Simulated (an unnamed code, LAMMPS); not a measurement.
# Site preference of a vacancy of O in amorphous 92HfO2-8Al2O3 (mol %) (76 atoms), part 3 of 4

At which site of amorphous 92HfO2-8Al2O3 (mol %) (76 atoms) does a vacancy of O cost least, and what about the site decides it?

unnamed code; Kohn-Sham DFT, PBE, PAW (set soft_2), plane waves.

The cell: 22 Hf, 4 Al and 50 O. The quench rate of 50 K/ps is many orders above laboratory rates. The network of bonds at the start is that of the classical potential that made the cell. The Brillouin zone is sampled at Γ only, in a cell whose shortest periodic width is 10 Å. The levels lack spin–orbit coupling.

So far. Step 6 (Vacancy of O, site O30): The relaxation converged after 14 steps, 0.197 eV below its start, with a largest force component of 0.044 eV/Å.

## (7) Vacancy of O, site O45

The site has 3 bonded neighbours (Hf3) at 2.16 Å on average. 

input.yaml

```yaml
crystal:
  lattice:
    - [10.0519, 0.0, 0.0]
    - [0.0, 10.0519, 0.0]
    - [0.0, 0.0, 10.0519]
  atoms:
    [... atom lines 1 to 41 left out ...]
    - { symbol: O, position: [0.32849, 0.88643, 0.2311] }
    - { symbol: O, position: [0.51898, 0.17566, 0.35528] }
    - { symbol: O, position: [0.27624, 0.14764, 0.26634] }
    - { symbol: O, position: [0.29689, 0.40942, 0.78312] }
    - { symbol: O, position: [0.572, 0.93516, 0.35673] }
    - { symbol: O, position: [0.71112, 0.60753, 0.67536] }
    - { symbol: O, position: [0.65848, 0.41408, 0.32902] }
    [... atom lines 49 to 75 left out ...]
kpoints:
  mp_grid: { grid: [1, 1, 1] }
hamiltonian:
  xc: pbe
scf:
  occupations: { method: fermi_dirac, width: 0.025 }
output:
  forces: true
  eigenvalues: true
relax:
  f_tol: 0.05
  max_steps: 90
```

Command:

```console
$ dft run input.yaml --threads 4 --pin off --max-ram 8192MiB --backend cpu --events-out ev --progress --plain --runs-dir out
```

Numbers of over 12 decimals in the logs are rounded to 6 here.

Log:

```text
[...]
Crystal: 75 atoms, lattice volume = 1015.651 Å³
Basis set: ecut = 420 eV, 19933 PW (Γ), exchange–correlation on 144×144×144 points (8 copies of the dense FFT grid, shifted against one another)
Bands: 527, of which v1, the nominal top of the filled ones, is band 439 counted from 1 (438 counted from 0)
Symmetry: 1 space group operations
[...]
k-points: 1
[...]
SCF iter   1: F=—  HF=-375942.081005 eV  |F-HF|=—  |Δ(HF+E_count)|=         —  Δρ=4.28e-3  dr2=3.03e-1  ethr=1.77e-3  ⟨swp⟩=5.0  Hψ=1649  notcnv=0  defer=56
[...]
SCF iter   5: F=—  HF=-375942.036369 eV  |F-HF|=—  |Δ(HF+E_count)|=   2.79e-4  Δρ=2.03e-4  dr2=4.05e-4  ethr=2.12e-7  ⟨swp⟩=2.0  Hψ=876  notcnv=0  defer=82
SCF iter   6: F=-375942.036317 eV  HF=-375942.036279 eV  |F-HF|=3.86e-5  |Δ(HF+E_count)|=   9.04e-5  Δρ=6.85e-5  dr2=5.46e-5  ethr=7.12e-9  ⟨swp⟩=10.0  Hψ=2779  notcnv=0
SCF 1 converged in 6 iterations: F = -375942.036317 eV  dr2 = 5.46e-5
[...]
relax step   1: F+E_penalty+E_count = -375942.03631718 eV  Δ(F+E_penalty+E_count) = +0.000e0 eV  max|allowed force component| = 5.766e-1 eV/Å  Δτ_max = 0.0000 Å  (6 SCF iters, dr2 threshold 6.25e-5 eV, accepted)
[...]
relax step   2: F+E_penalty+E_count = -375942.11087002 eV  Δ(F+E_penalty+E_count) = -7.455e-2 eV  max|allowed force component| = 2.749e-1 eV/Å  Δτ_max = 0.0726 Å  (6 SCF iters, dr2 threshold 2.08e-5 eV, accepted)
[...]
relax step   3: F+E_penalty+E_count = -375942.13319091 eV  Δ(F+E_penalty+E_count) = -2.232e-2 eV  max|allowed force component| = 1.886e-1 eV/Å  Δτ_max = 0.0225 Å  (6 SCF iters, dr2 threshold 4.72e-6 eV, accepted)
relax step   4: F+E_penalty+E_count = -375941.94132745 eV  Δ(F+E_penalty+E_count) = +1.919e-1 eV  max|allowed force component| = 1.171e0 eV/Å  Δτ_max = 0.2000 Å  (8 SCF iters, dr2 threshold 8.08e-6 eV, rejected (line search))
relax step   5: F+E_penalty+E_count = -375942.15653729 eV  Δ(F+E_penalty+E_count) = -2.335e-2 eV  max|allowed force component| = 8.144e-2 eV/Å  Δτ_max = 0.0636 Å  (10 SCF iters, accepted)
relax step   6: F+E_penalty+E_count = -375942.14120688 eV  Δ(F+E_penalty+E_count) = +1.533e-2 eV  max|allowed force component| = 2.739e-1 eV/Å  Δτ_max = 0.1000 Å  (9 SCF iters, rejected (line search))
[...]
relax step   7: F+E_penalty+E_count = -375942.16682528 eV  Δ(F+E_penalty+E_count) = -1.029e-2 eV  max|allowed force component| = 4.381e-2 eV/Å  Δτ_max = 0.0500 Å  (9 SCF iters, accepted)
SCF converged after 9 iterations
Free energy (F): -375942.166825 eV
[...]
Internal energy: -375942.166825 eV  (E = F + TS)
E sigma→0 (E₀):  -375942.166825 eV
Fermi energy:    13.514178 eV
[...]
Σ components = -375942.166825   (vs F -375942.166825, Δ=0.00e0)
--- Forces (eV/Å), atoms counted from 1 ---
  atom   1  Hf     0.01558883    -0.02115340     0.00835080
  atom   2  Hf    -0.01123622    -0.01252739     0.01876382
  atom   3  Hf     0.01897791     0.02586821    -0.00001927
  atom   4  Hf     0.00253265     0.02259047     0.02208766
[...]
atom  75  O      0.00611888     0.00706987     0.00387243
  max |Σ_I F_I| component: 5.24e-5 eV/Å
--- Band table (eV) ---
[...]
--- Relaxed structure (7 steps of the walk, 5 accepted, 0 SCFs on fresh bases) ---
  F+E_penalty+E_count = -375942.16682528 eV   max|allowed force component| = 4.381e-2 eV/Å
  atoms:
    - { symbol: Hf, position: [0.728166, 0.775659, 0.320758] }
    - { symbol: Hf, position: [0.660880, 0.483223, 0.519527] }
    - { symbol: Hf, position: [0.178413, 0.751798, 0.840899] }
    - { symbol: Hf, position: [0.986960, 0.269357, 0.497281] }
[...]
- { symbol: O, position: [0.027952, 0.107694, 0.897279] }
```

Run time: 10 min. Hardware: 4 threads of AMD EPYC (Zen 3), shared host; peak memory 1.7 GiB.

The relaxation converged after 7 steps, 0.131 eV below its start, with a largest force component of 0.044 eV/Å.

## (8) Vacancy of O, site O51

The site has 3 bonded neighbours (Hf2Al) at 2.04 Å on average. 

input.yaml, the sections that differ from step 7:

```yaml
crystal:
  lattice:
    - [10.0519, 0.0, 0.0]
    - [0.0, 10.0519, 0.0]
    - [0.0, 0.0, 10.0519]
  atoms:
    [... atom lines 1 to 47 left out ...]
    - { symbol: O, position: [0.71112, 0.60753, 0.67536] }
    - { symbol: O, position: [0.65848, 0.41408, 0.32902] }
    - { symbol: O, position: [0.54843, 0.44769, 0.90188] }
    - { symbol: O, position: [0.61999, 0.23364, 0.60282] }
    - { symbol: O, position: [0.90451, 0.76762, 0.69437] }
    - { symbol: O, position: [0.82899, 0.15281, 0.05827] }
    - { symbol: O, position: [0.06745, 0.81551, 0.42218] }
    [... atom lines 55 to 75 left out ...]
# kpoints, hamiltonian, scf, output, relax: as in step 7
```

Log:

```text
[...]
Crystal: 75 atoms, lattice volume = 1015.651 Å³
Basis set: ecut = 420 eV, 19933 PW (Γ), exchange–correlation on 144×144×144 points (8 copies of the dense FFT grid, shifted against one another)
Bands: 527, of which v1, the nominal top of the filled ones, is band 439 counted from 1 (438 counted from 0)
Symmetry: 1 space group operations
[...]
k-points: 1
[...]
SCF iter   1: F=—  HF=-375941.896417 eV  |F-HF|=—  |Δ(HF+E_count)|=         —  Δρ=3.80e-3  dr2=1.72e-1  ethr=1.77e-3  ⟨swp⟩=5.0  Hψ=1652  notcnv=0  defer=53
[...]
SCF iter   5: F=—  HF=-375941.885447 eV  |F-HF|=—  |Δ(HF+E_count)|=   2.77e-4  Δρ=1.54e-4  dr2=2.53e-4  ethr=1.10e-7  ⟨swp⟩=2.0  Hψ=881  notcnv=0  defer=83
SCF iter   6: F=-375941.885477 eV  HF=-375941.885445 eV  |F-HF|=3.17e-5  |Δ(HF+E_count)|=   1.64e-6  Δρ=5.12e-5  dr2=3.17e-5  ethr=7.12e-9  ⟨swp⟩=10.0  Hψ=2729  notcnv=0
SCF 1 converged in 6 iterations: F = -375941.885477 eV  dr2 = 3.17e-5
[...]
relax step   1: F+E_penalty+E_count = -375941.88547658 eV  Δ(F+E_penalty+E_count) = +0.000e0 eV  max|allowed force component| = 9.689e-1 eV/Å  Δτ_max = 0.0000 Å  (6 SCF iters, dr2 threshold 6.25e-5 eV, accepted)
[...]
relax step   2: F+E_penalty+E_count = -375941.99285879 eV  Δ(F+E_penalty+E_count) = -1.074e-1 eV  max|allowed force component| = 5.495e-1 eV/Å  Δτ_max = 0.1508 Å  (6 SCF iters, dr2 threshold 5.87e-5 eV, accepted)
[...]
relax step   3: F+E_penalty+E_count = -375942.04553717 eV  Δ(F+E_penalty+E_count) = -5.268e-2 eV  max|allowed force component| = 1.999e-1 eV/Å  Δτ_max = 0.0339 Å  (5 SCF iters, dr2 threshold 1.89e-5 eV, accepted)
relax step   4: F+E_penalty+E_count = -375941.68246635 eV  Δ(F+E_penalty+E_count) = +3.631e-1 eV  max|allowed force component| = 1.512e0 eV/Å  Δτ_max = 0.2000 Å  (9 SCF iters, dr2 threshold 5.29e-6 eV, rejected (line search))
relax step   5: F+E_penalty+E_count = -375942.07194387 eV  Δ(F+E_penalty+E_count) = -2.641e-2 eV  max|allowed force component| = 8.726e-2 eV/Å  Δτ_max = 0.0467 Å  (11 SCF iters, accepted)
relax step   6: F+E_penalty+E_count = -375942.02587582 eV  Δ(F+E_penalty+E_count) = +4.607e-2 eV  max|allowed force component| = 2.958e-1 eV/Å  Δτ_max = 0.1000 Å  (10 SCF iters, rejected (line search))
relax step   7: F+E_penalty+E_count = -375942.07769606 eV  Δ(F+E_penalty+E_count) = -5.752e-3 eV  max|allowed force component| = 8.293e-2 eV/Å  Δτ_max = 0.0311 Å  (10 SCF iters, accepted)
relax step   8: F+E_penalty+E_count = -375942.07779603 eV  Δ(F+E_penalty+E_count) = -9.997e-5 eV  max|allowed force component| = 7.916e-2 eV/Å  Δτ_max = 0.0300 Å  (8 SCF iters, accepted)
relax step   9: F+E_penalty+E_count = -375942.07976919 eV  Δ(F+E_penalty+E_count) = -1.973e-3 eV  max|allowed force component| = 3.079e-2 eV/Å  Δτ_max = 0.0164 Å  (5 SCF iters, dr2 threshold 5.66e-6 eV, accepted)
[...]
relax step  10: F+E_penalty+E_count = -375942.07977084 eV  Δ(F+E_penalty+E_count) = -1.656e-6 eV  max|allowed force component| = 3.053e-2 eV/Å  Δτ_max = 0.0000 Å  (4 SCF iters, accepted)
SCF converged after 4 iterations
Free energy (F): -375942.079771 eV
[...]
Internal energy: -375942.079771 eV  (E = F + TS)
E sigma→0 (E₀):  -375942.079771 eV
Fermi energy:    13.200497 eV
[...]
Σ components = -375942.079771   (vs F -375942.079771, Δ=0.00e0)
--- Forces (eV/Å), atoms counted from 1 ---
  atom   1  Hf     0.00062529    -0.00260217    -0.01233931
  atom   2  Hf     0.01302561     0.00275157     0.00255532
  atom   3  Hf    -0.02132371    -0.00591631     0.02154965
  atom   4  Hf    -0.00609599    -0.00050122    -0.00024448
[...]
atom  75  O      0.02283303     0.00817915    -0.00190384
  max |Σ_I F_I| component: 1.76e-4 eV/Å
--- Band table (eV) ---
[...]
--- Relaxed structure (10 steps of the walk, 8 accepted, 0 SCFs on fresh bases) ---
  F+E_penalty+E_count = -375942.07977084 eV   max|allowed force component| = 3.053e-2 eV/Å
  atoms:
    - { symbol: Hf, position: [0.726451, 0.777957, 0.316880] }
    - { symbol: Hf, position: [0.665460, 0.497066, 0.514683] }
    - { symbol: Hf, position: [0.180942, 0.750193, 0.835161] }
    - { symbol: Hf, position: [0.984775, 0.267129, 0.498486] }
[...]
- { symbol: O, position: [0.028667, 0.111075, 0.899689] }
```

Wall time 14 min (4 threads); peak memory 1.7 GiB.

The relaxation converged after 10 steps, 0.194 eV below its start, with a largest force component of 0.031 eV/Å.

## (9) Vacancy of O, site O59

The site has 3 bonded neighbours (Hf3) at 2.15 Å on average. 

Input and log are left out; they have the form of those shown for this kind of step.

The job ended after 13 min (4 threads of AMD EPYC (Zen 3), shared host; peak memory 1.8 GiB).

The relaxation converged after 10 steps, 0.160 eV below its start, with a largest force component of 0.039 eV/Å.

## (10) Vacancy of O, site O48

The site has 3 bonded neighbours (Hf3) at 2.12 Å on average. 

Input and log are left out; they have the form of those shown for this kind of step.

The job ended after 8.5 min (4 threads of AMD EPYC (Zen 3), shared host; peak memory 1.8 GiB; 28 min of CPU time).

The relaxation converged after 11 steps, 0.239 eV below its start, with a largest force component of 0.021 eV/Å.

The surroundings of the place of the removed atom, after relaxation: 10 atoms, nearest first, with positions taken from that point. Atoms keep their numbers of the cell before the removal, where the removed atom was number 48.

```tsv
atom	x	y	z	distance (Å)	bonds
Hf2	-0.49	-1.07	-1.60	1.99	5
Hf22	1.96	-0.63	0.41	2.10	6
Hf14	-0.07	1.99	1.08	2.26	5
O70	0.83	0.25	2.15	2.32	4
O53	1.79	1.54	0.07	2.36	3
O68	-1.18	0.72	-2.17	2.57	3
O75	1.51	-1.88	-1.28	2.73	3
Al24	0.08	-1.33	2.58	2.90	4
O27	-2.32	-1.60	-0.82	2.93	3
O72	1.14	-2.33	1.51	3.00	3
```

The column of bonds counts only the pairs O-Hf within 2.82 Å, O-Al within 2.38 Å; other neighbours, such as metal atoms beside each other in a compound, aren't counted, and periodic images can show an atom twice.

The largest move is 0.21 Å, by O53.

## (11) Vacancy of O, site O70

The site has 4 bonded neighbours (Hf3Al) at 2.14 Å on average. 

input.yaml, the sections that differ from step 8:

```yaml
crystal:
  lattice:
    - [10.0519, 0.0, 0.0]
    - [0.0, 10.0519, 0.0]
    - [0.0, 0.0, 10.0519]
  atoms:
    [... atom lines 1 to 66 left out ...]
    - { symbol: O, position: [0.05125, 0.81291, 0.98866] }
    - { symbol: O, position: [0.59056, 0.67133, 0.44536] }
    - { symbol: O, position: [0.63159, 0.17486, 0.85487] }
    - { symbol: O, position: [0.0525, 0.58268, 0.87965] }
    - { symbol: O, position: [0.8233, 0.37643, 0.82989] }
    - { symbol: O, position: [0.31538, 0.64909, 0.98752] }
    - { symbol: O, position: [0.99346, 0.30147, 0.27459] }
    [... atom lines 74 to 75 left out ...]
# kpoints, hamiltonian, scf, output, relax: as in step 8
```

Log:

```text
[...]
Crystal: 75 atoms, lattice volume = 1015.651 Å³
Basis set: ecut = 420 eV, 19933 PW (Γ), exchange–correlation on 144×144×144 points (8 copies of the dense FFT grid, shifted against one another)
Bands: 527, of which v1, the nominal top of the filled ones, is band 439 counted from 1 (438 counted from 0)
Symmetry: 1 space group operations
[...]
k-points: 1
[...]
SCF iter   1: F=—  HF=-375942.490803 eV  |F-HF|=—  |Δ(HF+E_count)|=         —  Δρ=4.37e-3  dr2=3.65e-1  ethr=1.77e-3  ⟨swp⟩=5.0  Hψ=1648  notcnv=0  defer=55
[...]
SCF iter   6: F=—  HF=-375942.430484 eV  |F-HF|=—  |Δ(HF+E_count)|=   1.09e-4  Δρ=7.25e-5  dr2=6.52e-5  ethr=5.87e-8  ⟨swp⟩=2.0  Hψ=885  notcnv=0  defer=79
SCF iter   7: F=-375942.430551 eV  HF=-375942.430552 eV  |F-HF|=1.07e-6  |Δ(HF+E_count)|=   6.75e-5  Δρ=3.87e-5  dr2=1.75e-5  ethr=7.12e-9  ⟨swp⟩=11.0  Hψ=2375  notcnv=0
SCF 1 converged in 7 iterations: F = -375942.430551 eV  dr2 = 1.75e-5
[...]
relax step   1: F+E_penalty+E_count = -375942.43055075 eV  Δ(F+E_penalty+E_count) = +0.000e0 eV  max|allowed force component| = 8.355e-1 eV/Å  Δτ_max = 0.0000 Å  (7 SCF iters, dr2 threshold 6.25e-5 eV, accepted)
[...]
relax step   2: F+E_penalty+E_count = -375942.55714711 eV  Δ(F+E_penalty+E_count) = -1.266e-1 eV  max|allowed force component| = 5.894e-1 eV/Å  Δτ_max = 0.1709 Å  (6 SCF iters, dr2 threshold 4.36e-5 eV, accepted)
[...]
relax step   3: F+E_penalty+E_count = -375942.60430147 eV  Δ(F+E_penalty+E_count) = -4.715e-2 eV  max|allowed force component| = 1.951e-1 eV/Å  Δτ_max = 0.0377 Å  (5 SCF iters, dr2 threshold 2.17e-5 eV, accepted)
relax step   4: F+E_penalty+E_count = -375942.46557697 eV  Δ(F+E_penalty+E_count) = +1.387e-1 eV  max|allowed force component| = 1.093e0 eV/Å  Δτ_max = 0.1761 Å  (8 SCF iters, dr2 threshold 4.17e-6 eV, rejected (line search))
relax step   5: F+E_penalty+E_count = -375942.62522510 eV  Δ(F+E_penalty+E_count) = -2.092e-2 eV  max|allowed force component| = 7.890e-2 eV/Å  Δτ_max = 0.0438 Å  (10 SCF iters, accepted)
relax step   6: F+E_penalty+E_count = -375942.60345643 eV  Δ(F+E_penalty+E_count) = +2.177e-2 eV  max|allowed force component| = 3.522e-1 eV/Å  Δτ_max = 0.1000 Å  (9 SCF iters, rejected (line search))
relax step   7: F+E_penalty+E_count = -375942.63366990 eV  Δ(F+E_penalty+E_count) = -8.445e-3 eV  max|allowed force component| = 7.209e-2 eV/Å  Δτ_max = 0.0423 Å  (9 SCF iters, accepted)
relax step   8: F+E_penalty+E_count = -375942.63450457 eV  Δ(F+E_penalty+E_count) = -8.347e-4 eV  max|allowed force component| = 5.370e-2 eV/Å  Δτ_max = 0.0059 Å  (7 SCF iters, accepted)
relax step   9: F+E_penalty+E_count = -375942.62673708 eV  Δ(F+E_penalty+E_count) = +7.767e-3 eV  max|allowed force component| = 1.221e-1 eV/Å  Δτ_max = 0.0410 Å  (9 SCF iters, rejected (line search))
[...]
relax step  10: F+E_penalty+E_count = -375942.63527271 eV  Δ(F+E_penalty+E_count) = -7.681e-4 eV  max|allowed force component| = 1.424e-2 eV/Å  Δτ_max = 0.0086 Å  (9 SCF iters, accepted)
SCF converged after 9 iterations
Free energy (F): -375942.635273 eV
[...]
Internal energy: -375942.635273 eV  (E = F + TS)
E sigma→0 (E₀):  -375942.635273 eV
Fermi energy:    13.302610 eV
[...]
Σ components = -375942.635273   (vs F -375942.635273, Δ=0.00e0)
--- Forces (eV/Å), atoms counted from 1 ---
  atom   1  Hf     0.00478612    -0.00877370    -0.00054514
  atom   2  Hf    -0.00086585    -0.00140446    -0.00286176
  atom   3  Hf     0.00939969     0.00141991    -0.00443273
  atom   4  Hf     0.00143998     0.00186633    -0.00253828
[...]
atom  75  O      0.00128824    -0.00063708    -0.00288341
  max |Σ_I F_I| component: 1.22e-5 eV/Å
--- Band table (eV) ---
[...]
--- Relaxed structure (10 steps of the walk, 7 accepted, 0 SCFs on fresh bases) ---
  F+E_penalty+E_count = -375942.63527271 eV   max|allowed force component| = 1.424e-2 eV/Å
  atoms:
    - { symbol: Hf, position: [0.727535, 0.776317, 0.318544] }
    - { symbol: Hf, position: [0.664233, 0.494207, 0.517251] }
    - { symbol: Hf, position: [0.179681, 0.749147, 0.842986] }
    - { symbol: Hf, position: [0.984111, 0.266014, 0.498004] }
[...]
- { symbol: O, position: [0.030049, 0.108551, 0.899016] }
```

Wall time 8 min (4 threads); peak memory 1.8 GiB; 26 min of CPU time.

The relaxation converged after 10 steps, 0.205 eV below its start, with a largest force component of 0.014 eV/Å.

(Part 3 of 4 ends here.)

[Logs are printed without paths, hosts, clocks, repeated set-up lines and the standing remarks that a program may print on its own settings, such as how far it seeks lower states.]

[Hosts, paths, dates, database ids (printed as entryN), source tags and the programs' standing remarks are cut or masked in the printed files.]
